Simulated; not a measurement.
# GaP/AlP: band offsets and transmission through a thin layer, part 2 of 6

Aim: the band alignment of GaP/AlP and what a thin layer of the second crystal passes. The lead is GaP zinc blende(001) and the layer set into it AlP zinc blende(001), on a common net of side 3.896 Å (+0.0 % and +0.0 % against typed lattice constants near PBE's). Layer spacings come from each crystal relaxed along the normal on that net, and the joins take bond lengths estimated from both crystals. The first steps treat the bulk crystals alone.

PBE DFT, plane waves, PAW files (the session's first sound run).

So far, gap on the k-mesh (eV): step 3 (the bulk crystal and its band edges, crystal GaP zinc …) 1.57.

**5. Band edges, crystal AlP zinc blende(001)**

The band edges of the next crystal.

Contents of input.yaml:

```yaml
crystal:
  lattice:
    - [3.8961583643, 0.0, 0.0]
    - [0.0, 3.8961583643, 0.0]
    - [0.0, 0.0, 5.5042306676]
  atoms:
    - { symbol: Al, position: [0.0, 0.0, 0.0] }
    - { symbol: P, position: [0.5, 0.0, 0.25] }
    - { symbol: Al, position: [0.5, 0.5, 0.5] }
    - { symbol: P, position: [0.0, 0.5, 0.75] }
kpoints:
  mp_grid: { grid: [6, 6, 6] }
  band_path: { path: [VBM, CBM], npoints: 24 }
scf:
  occupations: { method: fixed }
  max_iter: 120
hamiltonian:
  xc: pbe
output:
  eigenvalues: true
checkpoint:
  write: AlP.run
  compress: false
  write_wavefunctions: false
```

The run is started by

```
dft run input.yaml --threads 8 --pin off --max-ram 20480MiB --backend cpu --events-out ev --progress --plain --runs-dir out
```

Numbers of over 12 decimals in the logs are rounded to 6 here.

The program printed:

```text
[...]
Crystal: 4 atoms, lattice volume = 83.554 Å³
Basis set: ecut = 420 eV, 1659 PW (Γ)
Bands: 12, of which v1, the nominal top of the filled ones, is band 8 counted from 1 (7 counted from 0)
Symmetry: 16 space group operations
[...]
k-points: 40 of 216 (time reversal used)
[...]
SCF iter   1: F=—  HF=-2588.883548 eV  |F-HF|=—  |Δ(HF+E_count)|=         —  Δρ=1.34e-3  dr2=2.64e-3  ethr=1.77e-3  ⟨swp⟩=5.6  Hψ=3022  notcnv=0  defer=71
[...]
SCF iter   6: F=-2588.882940 eV  HF=-2588.882940 eV  |F-HF|=3.64e-12  |Δ(HF+E_count)|=   1.56e-9  Δρ=1.40e-7  dr2=1.80e-11  ethr=9.57e-12  ⟨swp⟩=5.8  Hψ=3188  notcnv=0
SCF 1 converged in 6 iterations: F = -2588.882940 eV  dr2 = 1.80e-11
[...]
SCF converged after 6 iterations
Free energy (F): -2588.882940 eV
[...]
Internal energy: -2588.882940 eV  (E = F + TS)
E sigma→0 (E₀):  -2588.882940 eV
Fermi energy:    4.798706 eV
[...]
--- Band table (eV; the first three rows and the last of 40) ---
  k-point 0: bands = [... 4 lower, 2.7455, 4.7940, 4.7940, 4.7987, 6.4239, 7.2661, 7.8793, 9.3206]
  k-point 1: bands = [... 4 lower, 2.8388, 4.2142, 4.5700, 4.5700, 6.5894, 7.4400, 8.4898, 9.0256]
  k-point 2: bands = [... 4 lower, 3.1123, 3.1123, 4.0710, 4.0710, 7.0355, 7.9831, 8.3664, 9.3224]
  k-point 39: bands = [... 4 lower, 1.7253, 1.7253, 2.0727, 2.0727, 9.1182, 9.1182, 10.6115, 10.6115]
```

It took 2.3 s on 8 threads of Arm Neoverse V2, shared host; peak memory 0.41 GiB.

Numbers from this step:

```yaml
free_energy: -2588.8829 eV
gap_on_the_k_mesh: 1.625 eV
gap_on_path: 1.625 eV, by band count; negative where bands overlap
```

Levels at VBM (eV): -5.21, -2.05, -2.05, 0.00, 0.00, 0.00, 1.63, 2.47, 3.08, 4.52.

The searched edges give 1.63 eV, as on the mesh.

**6. Transmission through the layer, stack GaP 14 / AlP 2, barrier thickness 2.74 Å**

This step: PBE DFT, plane waves, PAW files; ballistic transmission by layer matching, the first crystal as both leads.

System of this step: GaP (14) / AlP (2). The cell holds 16 atoms: 8 P, 7 Ga and 1 Al. Its edges and angles: a = 3.896 Å, b = 3.896 Å, c = 22.004 Å, α = 90.0°, β = 90.0°, γ = 90.0°. Regions: 0: GaP, 14 atoms (7 P and 7 Ga); 1: AlP, 2 atoms (1 P and 1 Al). The structure's axis is c.

The layer is set into the first crystal, whose middle serves as both leads. T(E) is solved over a window about the lead's gap, at the wavevectors (0, 0).

Contents of input.yaml:

```yaml
crystal:
  lattice:
    - [3.8961583643, 0.0, 0.0]
    - [0.0, 3.8961583643, 0.0]
    - [0.0, 0.0, 22.0038221452]
  atoms:
    - { symbol: P, position: [0.5, 0.0, 0.0] }
    - { symbol: Ga, position: [0.5, 0.5, 0.0624948021] }
    - { symbol: P, position: [0.0, 0.5, 0.1249896043] }
    - { symbol: Ga, position: [0.0, 0.0, 0.1874844064] }
    - { symbol: P, position: [0.5, 0.0, 0.2499792085] }
    - { symbol: Ga, position: [0.5, 0.5, 0.3124740107] }
    - { symbol: P, position: [0.0, 0.5, 0.3749688128] }
    - { symbol: Ga, position: [0.0, 0.0, 0.4374636149] }
    - { symbol: P, position: [0.5, 0.0, 0.4999584171] }
    - { symbol: Ga, position: [0.5, 0.5, 0.5624532192] }
    - { symbol: P, position: [0.0, 0.5, 0.6249480213] }
    - { symbol: Ga, position: [0.0, 0.0, 0.6874428235] }
    - { symbol: P, position: [0.5, 0.0, 0.7499376256] }
    - { symbol: Ga, position: [0.5, 0.5, 0.8124324278] }
    - { symbol: P, position: [0.0, 0.5, 0.8753415573] }
    - { symbol: Al, position: [0.0, 0.0, 0.9378787683] }
kpoints:
  mp_grid: { grid: [6, 6, 1] }
scf:
  occupations: { method: fixed }
  max_iter: 120
hamiltonian:
  xc: pbe
output:
  eigenvalues: true
  transmission:
    leads: [[6, 8]]
    kpoints: [[0.0, 0.0]]
    e_range: [-1.5, 3.6]
    de: 0.06
  write_potential: true
  write_density: true
  volumetric_format: npy
```

The program printed:

```text
[...]
Crystal: 16 atoms, lattice volume = 334.019 Å³
Basis set: ecut = 420 eV, 6585 PW (Γ)
Bands: 83, of which v1, the nominal top of the filled ones, is band 67 counted from 1 (66 counted from 0)
Symmetry: 4 space group operations
[...]
k-points: 16 of 36
[...]
SCF iter   1: F=—  HF=-33071.318367 eV  |F-HF|=—  |Δ(HF+E_count)|=         —  Δρ=1.33e-3  dr2=1.07e-2  ethr=1.77e-3  ⟨swp⟩=6.0  Hψ=4676  notcnv=0  defer=200
[...]
SCF iter   8: F=-33071.308799 eV  HF=-33071.308799 eV  |F-HF|=1.95e-8  |Δ(HF+E_count)|=   5.46e-8  Δρ=1.88e-6  dr2=3.17e-8  ethr=7.46e-11  ⟨swp⟩=13.7  Hψ=6598  notcnv=0
SCF 1 converged in 8 iterations: F = -33071.308799 eV  dr2 = 3.17e-8
[...]
transmission: 4 of 34 steps passed
transmission: 20 of 34 steps passed
transmission: 34 of 34 steps passed
SCF converged after 8 iterations
Free energy (F): -33071.308799 eV
[...]
Internal energy: -33071.308799 eV  (E = F + TS)
E sigma→0 (E₀):  -33071.308799 eV
Fermi energy:    6.469343 eV
[...]
--- Band table (eV; the first three rows and the last of 16) ---
  k-point 0: bands = [... 63 lower, 5.9120, 6.4623, 6.4692, 6.4693, 8.0779, 8.1088, 8.2178, 8.2601, ... 12 higher]
  k-point 1: bands = [... 63 lower, 5.9147, 6.0339, 6.0423, 6.3682, 8.4331, 8.6716, 8.7488, 8.8671, ... 12 higher]
  k-point 2: bands = [... 63 lower, 5.4680, 5.7432, 5.8038, 5.9993, 8.5243, 8.6102, 8.6858, 8.8790, ... 12 higher]
  k-point 15: bands = [... 63 lower, 3.9537, 3.9545, 3.9601, 3.9638, 8.1504, 8.1660, 8.2565, 8.4857, ... 12 higher]
--- Transmission ---
  basis      : 137 plane waves across, 34 finite elements along
  points     : 1, as listed
  energies   : 86 from -1.500000 to 3.600000 eV about the Fermi level, 0.060000 eV apart; the leads are filled to 0.796308 eV, and channels, transmission and decay are at 0.780000 eV
  crystal 0  : P1Ga1, at the sites [6, 8], period 2.7502 Å, over 20.63 Å; its Hamiltonian steps by up to 0.4 meV
    offset         : up to 0.0000 Å between an atom of the period and one for which it stands
    channels       : 0.000000e0 a spin
    conductance    : none, the energies end too early or step too widely for 300 K: set another output.transmission.e_range or a lower de, or, where they end at an eighth of basis.ecutwfc, a higher one
    slowest decay  : 0.0999 /Å at (0.0000, 0.0000)
  junction   : crystal 0 to crystal 0, 10.31 to 29.56 Å
    transmission   : 0.000000e0 a spin
[...]
```

It took 9.7 s on 8 threads; peak memory 1.4 GiB.

Numbers from this step:

| Property | Result |
| --- | --- |
| free energy | -33071.3088 eV |
| Fermi energy | 6.469 eV |
| gap on the k-mesh | 1.593 eV |
| potential step in the lower lead | 0.4 meV |
| slowest decay in the lead, at its filling level | 0.0999 Å⁻¹ |

One spin. The transmission, mean over the listed wavevectors by energy, zero at the highest filled level on the SCF mesh:

energy (eV), transmission, mean over the listed wavevectors and a bar:
```
    -1.50       2.82 ##############################
    -1.38       2.82 ##############################
    -1.20       2.81 ##############################
    -1.08       2.80 ##############################
    -0.96       2.79 ##############################
    -0.84       2.78 ##############################
    -0.66       2.76 #############################
    -0.54       2.73 #############################
    -0.42       2.69 #############################
    -0.24       2.57 ###########################
    -0.12       2.38 #########################
     0.00       1.71 ##################
     0.18       0.00 
     0.30       0.00 
     0.42       0.00 
     0.54       0.00 
     0.72       0.00 
     0.84       0.00 
     0.96       0.00 
     1.14       0.00 
     1.26       0.00 
     1.38       0.00 
     1.56       0.00 
     1.68       0.67 #######
     1.80       1.38 ###############
     1.92       1.96 #####################
     2.10       2.22 ########################
     2.22       2.30 ########################
     2.34       2.35 #########################
     2.52       2.38 #########################
     2.64       2.36 #########################
     2.76       2.30 #########################
     2.94       0.98 ##########
     3.06       0.26 ###
     3.18       0.97 ##########
     3.30       0.99 ###########
     3.48       1.00 ###########
     3.60       2.80 ##############################
```

Lower lead, k parallel (0, 0); values up to 1.5 1/Å, a degenerate pair printed once or twice; energies at which all values exceed this have no row. The Im kz of the slowest decaying states by energy, zero at the highest filled level on the SCF mesh:

```
energy (eV)  decay 1 (Å⁻¹)  decay 2 (Å⁻¹)  decay 3 (Å⁻¹)  decay 4 (Å⁻¹)
    -1.5000          0.879              -              -              -
    -1.2600          0.845              -              -              -
    -1.0200          0.809              -              -              -
    -0.7800          0.772              -              -              -
    -0.4800          0.724              -              -              -
    -0.2400          0.683              -              -              -
     0.0000          0.639              -              -              -
     0.2400         0.0640          0.135          0.135          0.593
     0.4800         0.0887          0.194          0.194          0.542
     0.7200         0.0990          0.230          0.486           1.46
     1.0200         0.0979          0.260          0.405           1.43
     1.2600         0.0853          0.275          0.325           1.42
     1.5000         0.0553          0.216          0.284           1.40
     1.7400          0.288          0.288           1.38              -
     1.9800          0.288           1.36              -              -
     2.2200          0.284           1.34              -              -
     2.5200          0.272           1.32              -              -
     2.7600          0.258           1.30              -              -
     3.0000         0.0423          0.239           1.28           1.48
     3.2400         0.0631          0.213           1.26           1.45
     3.4800         0.0147          0.178           1.24           1.24
```

Lower lead, k parallel (0, 0). The Re kz of states that move upwards by energy, zero at the highest filled level on the SCF mesh:

```
energy (eV)  channel 1 (Å⁻¹)  channel 2 (Å⁻¹)  channel 3 (Å⁻¹)
      -1.50           -0.551           -0.551           -0.283
      -1.38           -0.515           -0.515           -0.267
      -1.20           -0.463           -0.463           -0.241
      -1.08           -0.429           -0.429           -0.225
      -0.96           -0.396           -0.396           -0.208
      -0.84           -0.362           -0.362           -0.190
      -0.66           -0.312           -0.312           -0.164
      -0.54           -0.278           -0.278           -0.145
      -0.42           -0.242           -0.242           -0.126
      -0.24           -0.184           -0.184          -0.0952
      -0.12           -0.137           -0.137          -0.0712
       0.00          -0.0728          -0.0728          -0.0393
       0.18                -                -                -
       0.30                -                -                -
       0.42                -                -                -
       0.54                -                -                -
       0.72                -                -                -
       0.84                -                -                -
       0.96                -                -                -
       1.14                -                -                -
       1.26                -                -                -
       1.38                -                -                -
       1.56                -                -                -
       1.68           0.0378                -                -
       1.80           -0.792           0.0712                -
       1.92            -1.10           -0.716           0.0963
       2.10            -1.01           -0.631            0.129
       2.22           -0.968           -0.583            0.150
       2.34           -0.929           -0.539            0.170
       2.52           -0.876           -0.478            0.201
       2.64           -0.843           -0.439            0.222
       2.76           -0.812           -0.399            0.247
       2.94           -0.768                -                -
       3.06           -0.739                -                -
       3.18           -0.711                -                -
       3.30           -0.682                -                -
       3.48           -0.637                -                -
       3.60           -0.604           -0.211            0.347
```

At the listed wavevectors the lead's channels close after -0.00 eV and open again at +1.68 eV (grid energies). At +1.88 eV, 0.2 eV over the upper of these grid energies, the mean transmission is 1.7, and at -0.20 eV it is 2.5. In the worse lead the potential repeats within 0.4 meV, which the program lets pass.

[end of part 2 of 6]

[Logs are printed without paths, hosts, clocks, repeated set-up lines and the standing remarks that a program may print on its own settings, such as how far it seeks lower states.]

[Hosts, paths, dates, database ids (printed as entryN), source tags and the programs' standing remarks are cut or masked in the printed files.]
